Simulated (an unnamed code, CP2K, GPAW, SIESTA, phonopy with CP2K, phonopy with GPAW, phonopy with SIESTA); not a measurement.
# TiO2 (P-3m1): zone-centre modes from displaced atoms

Wanted: relaxed cell and Γ modes of TiO2 (P-3m1), from more than one program.

Main program and level: unnamed code; DFT LDA, scalar-relativistic, plane waves, PAW (first level).

## 1. The starting structure

The cell holds 3 atoms: 1 Ti and 2 O. Its edges and angles: a = 3.020 Å, b = 3.020 Å, c = 20.000 Å, α = 90.0°, β = 90.0°, γ = 120.0°. Vacuum lies along c.

Structure file:

```cif
data_structure
_symmetry_space_group_name_H-M 'P 1'
_symmetry_Int_Tables_number 1
_cell_length_a 3.0200
_cell_length_b 3.0200
_cell_length_c 20.0000
_cell_angle_alpha 90.000
_cell_angle_beta 90.000
_cell_angle_gamma 120.000
_cell_volume 157.97
loop_
_atom_site_label
_atom_site_type_symbol
_atom_site_fract_x
_atom_site_fract_y
_atom_site_fract_z
_atom_site_occupancy
Ti1 Ti 0.00000 0.00000 0.50000 1
O2 O 0.33333 0.66667 0.55635 1
O3 O 0.66667 0.33333 0.44365 1
```

## 2. A probe with smearing

A cheap run with smearing and empty bands tells whether the crystal has a gap, which sets the smearing width and the k meshes later on.

File input.yaml:

```yaml
crystal:
  lattice:
    - [3.02, 0.0, 0.0]
    - [-1.51, 2.6154, 0.0]
    - [0.0, 0.0, 20.0]
  atoms:
    - { symbol: Ti, position: [0.0, 0.0, 0.5] }
    - { symbol: O, position: [0.333333, 0.666667, 0.55635] }
    - { symbol: O, position: [0.666667, 0.333333, 0.44365] }
  periodic: [true, true, false]
kpoints:
  mp_grid: { grid: [9, 9, 1] }
hamiltonian:
  xc: lda
scf:
  occupations: { method: gaussian, width: 0.1 }
output:
  forces: true
  stress: true
  eigenvalues: true
```

The run is started by

```console
$ dft run input.yaml --threads 2 --pin off --max-ram 5120MiB --backend cpu --events-out ev --progress --plain --runs-dir out
```

Numbers of over 12 decimals in the logs are rounded to 6 here.

What it wrote:

```text
Warning: crystal.periodic: the lattice vector that does not repeat stood 0.000° off the slab's normal, 20.000 Å along it as the deck builds it. The run solves the slab on a vector along the normal, 28.308 Å long, with every atom where it was (on the deck's vector they left 17.75 Å outside them, and the widest stretch free of ions among them is 1.13 Å). A fractional position that the run reports is one of the run's ce [...]
Warning: the atoms were moved onto the symmetric positions of the space group found under crystal.symmetry.tolerance 1.0e-5 (fractional; no operation is sought that the atoms, as they stand in a round, miss by more than twice it, and no atom is moved by as much as it), and the run uses the moved positions. Before a round's move an operation carried an atom to 3.02e-6 Å from where it should land, the largest such dist [...]
[...]
E_core_change = 0.519793  (= ΣΔE_core)
  E_smearing   = -0.000000  (= −TS)
  E_closure    = 0.000000  (closes the sum)
  Σ components = -3563.773740   (vs F -3563.773740, Δ=0.00e0)
--- Forces (eV/Å), atoms counted from 1 ---
  atom   1  Ti     0.00000000     0.00000000     0.00000000
  atom   2  O      0.00000000    -0.00000000    -3.55822478
  atom   3  O      0.00000000     0.00000000     3.55822478
  max |Σ_I F_I| component: 4.44e-16 eV/Å
--- 2D stress c σ (N/m, compression-positive) ---
      -12.684828       0.000000       0.000000
        0.000000     -12.684828       0.000000
        0.000000       0.000000       0.000000
  P = ½ c Tr σ = -12.6848 N/m
--- Band table (eV; the first three rows and the last of 12) ---
  k-point 0: bands = [... 8 lower, -11.7159, -9.6071, -9.1185, -9.1185, -6.7257, -6.7257, -5.6209, -3.5226]
  k-point 1: bands = [... 8 lower, -11.6261, -9.7053, -9.3763, -9.3478, -6.6510, -6.4867, -5.6123, -3.7751]
  k-point 2: bands = [... 8 lower, -11.4312, -10.7848, -9.7366, -9.1822, -6.6453, -6.0663, -5.5751, -4.0578]
  k-point 11: bands = [... 8 lower, -11.4901, -10.5119, -10.5119, -10.2184, -6.2600, -5.7101, -5.7101, -3.6111]
[key lines of the parts left out:]
SCF converged after 9 iterations
Free energy (F): -3563.773740 eV
Fermi energy:    -8.013414 eV
```

Wall time 1.6 s (2 threads of Arm Neoverse V1, shared host); peak memory 0.45 GiB; 3.1 s of CPU time.

Numbers from this step:

* gap on the k-mesh: 2.215 eV
* area per atom: 2.633 Å²

A gap of 2.2 eV opens on this mesh, so the crystal is taken as an insulator.

## 3. Rough relaxation

The start is far from rest, so a first relaxation with loose thresholds takes it most of the way.

Changes to input.yaml since step 2:

```diff
@@ -20 +20,6 @@
   eigenvalues: true
+relax:
+  adjacent_minimum: "off"
+  f_tol: 0.05
+  max_steps: 80
+  cell: { stress_2d_tol: 0.02 }
```

What it wrote:

```text
[...]
Crystal: 3 atoms, lattice volume = 223.591 Å³
Basis set: ecut = 420 eV, 4295 PW (Γ)
Bands: 16, of which v1, the nominal top of the filled ones, is band 12 counted from 1 (11 counted from 0)
Symmetry: 12 space group operations
[...]
k-points: 12 of 81
[...]
SCF iter   1: F=—  HF=-3563.811382 eV  |F-HF|=—  |Δ(HF+E_count)|=         —  Δρ=9.86e-3  dr2=2.52e-1  ethr=1.77e-3  ⟨swp⟩=10.4  Hψ=1522  notcnv=0
[...]
SCF iter  10: F=-3563.773740 eV  HF=-3563.773740 eV  |F-HF|=1.11e-9  |Δ(HF+E_count)|=   2.13e-8  Δρ=8.17e-7  dr2=1.28e-9  ethr=1.57e-10  ⟨swp⟩=3.8  Hψ=772  notcnv=0
SCF 1 converged in 10 iterations: F = -3563.773740 eV  dr2 = 1.28e-9
[...]
0.000000      -0.006130      -0.000000
        0.000000      -0.000000      -0.000000
  P = ½ c Tr σ = -0.0061 N/m
--- Band table (eV; the first three rows and the last of 12) ---
  k-point 0: bands = [... 8 lower, -12.4648, -9.3889, -8.7795, -8.7795, -5.8245, -5.8245, -3.9405, -1.2671]
  k-point 1: bands = [... 8 lower, -12.3198, -9.4541, -9.0751, -9.0629, -5.6517, -5.5146, -3.9942, -1.7134]
  k-point 2: bands = [... 8 lower, -11.8513, -10.6056, -9.5570, -8.7052, -5.4379, -4.9847, -4.1746, -2.2445]
  k-point 11: bands = [... 8 lower, -11.5096, -10.1398, -10.1398, -9.7172, -5.5931, -4.4186, -4.4186, -1.8392]
--- Relaxed structure (7 steps of the walk, 7 accepted, 2 SCFs on fresh bases) ---
  F+E_penalty+E_count = -3564.65784035 eV   max|allowed force component| = 3.116e-5 eV/Å   (the final SCF, on the basis selected at the relaxed cell)
  cell:  # Å, volume = 211.1025 Å³
    - [2.934451, 0.0, 0]
    - [-1.467225, 2.541309, 0]
    - [0, 0, 28.308]
  atoms:
    - { symbol: Ti, position: [0, 0, 0.353257] }
    - { symbol: O, position: [0.333333, 0.666667, 0.386857] }
    - { symbol: O, position: [0.666667, 0.333333, 0.319657] }
[key lines of the parts left out:]
SCF converged after 6 iterations
Free energy (F): -3564.657840 eV
Fermi energy:    -7.246375 eV
```

The job ended after 16 s (2 threads; peak memory 0.47 GiB; 31 s of CPU time).

Step by step:

| step | energy less that of the first step (eV) | largest force component (eV/Å) | volume (Å³) |
| --- | --- | --- | --- |
| 1 | 0.0000 | 3.5582 | 223.59 |
| 2 | -0.7954 | 0.3328 | 223.67 |
| 3 | -0.8884 | 0.2873 | 211.55 |
| 4 | -0.8922 | 0.0358 | 211.49 |
| 5 | -0.8923 | 0.0008 | 211.51 |
| 6* | -0.8841 | 0.0011 | 211.51 |
| 7 | -0.8846 | 0.0005 | 211.06 |
| 8 | -0.8846 | 0.0000 | 211.10 |
| 9* | -0.8841 | 0.0000 | 211.10 |

Relaxation steps marked * repeat the geometry before them on a plane-wave basis chosen anew for their cell, so energy and pressure can jump there.

The run keeps the 12 symmetry operations that it works with, so distortions that break them were not tested.

| cell as run | before | after | change |
| --- | --- | --- | --- |
| a (Å) | 3.020 | 2.934 | -2.8 % |
| b (Å) | 3.020 | 2.934 | -2.8 % |

The atoms that moved most (Å, along periodic axes as changes of fractional coordinates times the final cell, across vacuum about the mean position):

| atom | dx | dy | dz | length |
| --- | --- | --- | --- | --- |
| O3 | 0.000 | 0.000 | 0.176 | 0.176 |
| O2 | 0.000 | 0.000 | -0.176 | 0.176 |

The relaxed structure:

```cif
data_structure
_symmetry_space_group_name_H-M 'P 1'
_symmetry_Int_Tables_number 1
_cell_length_a 2.9345
_cell_length_b 2.9345
_cell_length_c 28.3080
_cell_angle_alpha 90.000
_cell_angle_beta 90.000
_cell_angle_gamma 120.000
_cell_volume 211.10
loop_
_atom_site_label
_atom_site_type_symbol
_atom_site_fract_x
_atom_site_fract_y
_atom_site_fract_z
_atom_site_occupancy
Ti1 Ti 0.00000 0.00000 0.35326 1
O2 O 0.33333 0.66667 0.38686 1
O3 O 0.66667 0.33333 0.31966 1
```

Numbers from this step:

| Property | Result |
| --- | --- |
| gap on the k-mesh | 2.850 eV |
| area per atom | 2.486 Å² |

## 4. Relaxing the cell and atoms

Harmonic phonons need atoms free of forces, and the cell at zero pressure is wanted, so the reference level first brings cell and atoms to rest.

File input.yaml:

```yaml
crystal:
  lattice:
    - [2.9344507829, 0.0, 0.0]
    - [-1.4672253914, 2.5413089241, 0.0]
    - [0.0, 0.0, 28.308]
  atoms:
    - { symbol: Ti, position: [0.0, 0.0, 0.3532570298] }
    - { symbol: O, position: [0.3333333333, 0.6666666667, 0.3868568633] }
    - { symbol: O, position: [0.6666666667, 0.3333333333, 0.3196571963] }
  periodic: [true, true, false]
kpoints:
  mp_grid: { grid: [9, 9, 1] }
hamiltonian:
  xc: lda
scf:
  occupations: { method: gaussian, width: 0.02 }
output:
  forces: true
  stress: true
  eigenvalues: true
  write_density: true
  write_potential: true
  elf: true
  volumetric_format: npy
relax:
  adjacent_minimum: "off"
  f_tol: 0.005
  max_steps: 80
  cell: { stress_2d_tol: 0.02 }
```

What it wrote:

```text
[...]
Crystal: 3 atoms, lattice volume = 211.103 Å³
Basis set: ecut = 420 eV, 4067 PW (Γ)
Bands: 16, of which v1, the nominal top of the filled ones, is band 12 counted from 1 (11 counted from 0)
Symmetry: 12 space group operations
[...]
k-points: 12 of 81
[...]
SCF iter   1: F=—  HF=-3564.687659 eV  |F-HF|=—  |Δ(HF+E_count)|=         —  Δρ=8.67e-3  dr2=1.54e-1  ethr=1.77e-3  ⟨swp⟩=11.9  Hψ=1598  notcnv=0
[...]
SCF iter   8: F=-3564.657840 eV  HF=-3564.657840 eV  |F-HF|=2.26e-8  |Δ(HF+E_count)|=   1.05e-7  Δρ=3.14e-6  dr2=2.53e-8  ethr=4.17e-10  ⟨swp⟩=15.9  Hψ=2214  notcnv=0
SCF 1 converged in 8 iterations: F = -3564.657840 eV  dr2 = 2.53e-8
[...]
relax step   1: F+E_penalty+E_count = -3564.65784033 eV  Δ(F+E_penalty+E_count) = +0.000e0 eV  max|allowed force component| = 6.377e-5 eV/Å  Δτ_max = 0.0000 Å  P = -0.006 N/m  Ω = 211.103 Å³  fix = [c, alpha, beta]  reactions: c +0.000 N/m  (8 SCF iters, dr2 threshold 1.00e-7 eV, accepted)
[...]
SCF 2 converged in 5 iterations: F = -3564.657840 eV  dr2 = 1.45e-12
relax step   2: F+E_penalty+E_count = -3564.65784035 eV  Δ(F+E_penalty+E_count) = -1.754e-8 eV  max|allowed force component| = 3.019e-5 eV/Å  Δτ_max = 0.0000 Å  P = -0.006 N/m  Ω = 211.103 Å³  fix = [c, alpha, beta]  reactions: c +0.000 N/m  stress off target by 6.13e-3 N/m on what of the cell is left free  SCF on the basis re-selected at this cell (its energy is not comparable with the rows above)  (5 SCF iters)
basis re-selected at this cell: Δ(F+E_penalty+E_count) = -1.754e-8 eV, ΔP = -0.000 N/m vs the last step (what re-selecting the basis moved, of the pressure what is left beyond the Pulay correction that the steps carried, after the strain that the cell walked since its last selection, with what the two solves' SCF thresholds leave and, on support functions, any second-order correction that the steps lacked; it is no m [...]
WARN: The output density's exchange-correlation potential varies sharply where the density is thin. Do not read a vacuum level from v_tot or v_xc, or from such a field of the output density. On a cell that repeats whose density bears no net charge and no dipole along the vacuum's axis use v_es (v_loc + v_h of the components); under efield.dipole_correction with no amplitude use v_es + v_field, which holds any externa [...]
SCF converged after 5 iterations
Free energy (F): -3564.657840 eV
[...]
Internal energy: -3564.657840 eV  (E = F + TS)
E sigma→0 (E₀):  -3564.657840 eV
Fermi energy:    -7.249387 eV
[...]
--- Forces (eV/Å), atoms counted from 1 ---
  atom   1  Ti     0.00000000     0.00000000     0.00000000
  atom   2  O      0.00000000     0.00000000     0.00003019
  atom   3  O      0.00000000    -0.00000000    -0.00003019
  max |Σ_I F_I| component: 1.85e-17 eV/Å
--- 2D stress c σ (N/m, compression-positive) ---
       -0.006131      -0.000000       0.000000
       -0.000000      -0.006131      -0.000000
        0.000000       0.000000       0.000000
  P = ½ c Tr σ = -0.0061 N/m
--- Band table (eV; the first three rows and the last of 12) ---
  k-point 0: bands = [... 8 lower, -12.4648, -9.3890, -8.7795, -8.7795, -5.8245, -5.8245, -3.9405, -1.2671]
  k-point 1: bands = [... 8 lower, -12.3198, -9.4541, -9.0751, -9.0629, -5.6517, -5.5146, -3.9942, -1.7134]
  k-point 2: bands = [... 8 lower, -11.8513, -10.6056, -9.5570, -8.7053, -5.4379, -4.9847, -4.1746, -2.2445]
  k-point 11: bands = [... 8 lower, -11.5096, -10.1398, -10.1398, -9.7172, -5.5931, -4.4186, -4.4186, -1.8392]
--- Relaxed structure (1 steps of the walk, 1 accepted, 1 SCFs on fresh bases) ---
[...]
cell:  # Å, volume = 211.1025 Å³
    - [2.934451, -2.8867532130442806e-11, 0.0]
    - [-1.467225, 2.541309, 0.0]
    - [0.0, 0.0, 28.308]
  atoms:
    - { symbol: Ti, position: [0.0, 0.0, 0.353257] }
    - { symbol: O, position: [0.333333, 0.666667, 0.386857] }
    - { symbol: O, position: [0.666667, 0.333333, 0.3196571963] }
```

The job ended after 3.8 s (2 threads; peak memory 0.47 GiB).

Little changed from the start: no atom moved by 0.005 Å and no cell edge by 0.1 %.

## 5. Tight relaxation

Linear response wants forces and stress near zero, so the relaxation is tightened. Mesh or smearing change with it, which can move the cell a little.

input.yaml, the sections that differ from step 4:

```yaml
scf:
  occupations: { method: fixed }
output:
  forces: true
  stress: true
  eigenvalues: true
relax:
  adjacent_minimum: "off"
  f_tol: 0.001
  max_steps: 60
  cell: { stress_2d_tol: 0.002 }
# crystal, kpoints, hamiltonian: as in step 4
```

What it wrote:

```text
[...]
Crystal: 3 atoms, lattice volume = 211.103 Å³
Basis set: ecut = 420 eV, 4067 PW (Γ)
Bands: 16, of which v1, the nominal top of the filled ones, is band 12 counted from 1 (11 counted from 0)
Symmetry: 12 space group operations
[...]
k-points: 12 of 81
[...]
SCF iter   1: F=—  HF=-3564.687983 eV  |F-HF|=—  |Δ(HF+E_count)|=         —  Δρ=8.70e-3  dr2=1.55e-1  ethr=1.77e-3  ⟨swp⟩=6.8  Hψ=1234  notcnv=0  defer=20
[...]
SCF iter  10: F=-3564.657840 eV  HF=-3564.657840 eV  |F-HF|=4.49e-10  |Δ(HF+E_count)|=   1.23e-9  Δρ=6.59e-7  dr2=4.59e-10  ethr=1.42e-11  ⟨swp⟩=3.3  Hψ=726  notcnv=0
SCF 1 converged in 10 iterations: F = -3564.657840 eV  dr2 = 4.59e-10
[...]
relax step   1: F+E_penalty+E_count = -3564.65784035 eV  Δ(F+E_penalty+E_count) = +0.000e0 eV  max|allowed force component| = 1.719e-5 eV/Å  Δτ_max = 0.0000 Å  P = -0.006 N/m  Ω = 211.103 Å³  fix = [c, alpha, beta]  reactions: c +0.000 N/m  (10 SCF iters, dr2 threshold 1.00e-7 eV, accepted)
[...]
relax step   2: F+E_penalty+E_count = -3564.65784970 eV  Δ(F+E_penalty+E_count) = -9.352e-6 eV  max|allowed force component| = 2.370e-4 eV/Å  Δτ_max = 0.0000 Å  P = -0.002 N/m  Ω = 211.093 Å³  energy of the carried Pulay correction = +9.278e-6 eV  fix = [c, alpha, beta]  reactions: c -0.000 N/m  (5 SCF iters, dr2 threshold 6.74e-11 eV, accepted)
[...]
relax step   3: F+E_penalty+E_count = -3564.65784970 eV  Δ(F+E_penalty+E_count) = -1.091e-11 eV  max|allowed force component| = 2.384e-4 eV/Å  Δτ_max = 0.0000 Å  P = -0.002 N/m  Ω = 211.093 Å³  fix = [c, alpha, beta]  reactions: c -0.000 N/m  stress off target by 1.88e-3 N/m on what of the cell is left free  SCF on the basis re-selected at this cell (its energy is not comparable with the rows above)  (6 SCF iters)
[...]
SCF converged after 6 iterations
Free energy (F): -3564.657850 eV
[...]
Internal energy: -3564.657850 eV  (E = F + TS)
E sigma→0 (E₀):  -3564.657850 eV
Fermi energy:    -8.674799 eV
[...]
--- Forces (eV/Å), atoms counted from 1 ---
  atom   1  Ti     0.00000000    -0.00000000     0.00000000
  atom   2  O      0.00000000     0.00000000    -0.00023838
  atom   3  O     -0.00000000    -0.00000000     0.00023838
  max |Σ_I F_I| component: 9.25e-18 eV/Å
--- 2D stress c σ (N/m, compression-positive) ---
       -0.001877       0.000000      -0.000000
        0.000000      -0.001877       0.000000
       -0.000000       0.000000      -0.000000
  P = ½ c Tr σ = -0.0019 N/m
--- Band table (eV; the first three rows and the last of 12) ---
  k-point 0: bands = [... 8 lower, -12.4648, -9.3892, -8.7796, -8.7796, -5.8245, -5.8245, -3.9406, -1.2673]
  k-point 1: bands = [... 8 lower, -12.3202, -9.4543, -9.0753, -9.0630, -5.6518, -5.5147, -3.9943, -1.7134]
  k-point 2: bands = [... 8 lower, -11.8515, -10.6059, -9.5571, -8.7054, -5.4381, -4.9847, -4.1746, -2.2445]
  k-point 11: bands = [... 8 lower, -11.5097, -10.1401, -10.1401, -9.7174, -5.5930, -4.4186, -4.4186, -1.8391]
--- Relaxed structure (2 steps of the walk, 2 accepted, 1 SCFs on fresh bases) ---
[...]
cell:  # Å, volume = 211.0930 Å³
    - [2.934385, -2.8866880104684464e-11, 0]
    - [-1.467192, 2.541252, 0]
    - [0, 0, 28.308]
  atoms:
    - { symbol: Ti, position: [0, 0, 0.353257] }
    - { symbol: O, position: [0.333333, 0.666667, 0.386858] }
    - { symbol: O, position: [0.666667, 0.333333, 0.319656] }
```

It took 5.1 s on 2 threads; peak memory 0.46 GiB.

Little changed from the start: no atom moved by 0.005 Å and no cell edge by 0.1 %.

(Part 1 of 4 ends here.)

[Host names and launcher messages were left out of these logs when they were recorded.]

[Logs are printed without paths, hosts, clocks, repeated set-up lines and the standing remarks that a program may print on its own settings, such as how far it seeks lower states.]

[Hosts, paths, dates, database ids (printed as entryN), source tags and the programs' standing remarks are cut or masked in the printed files.]
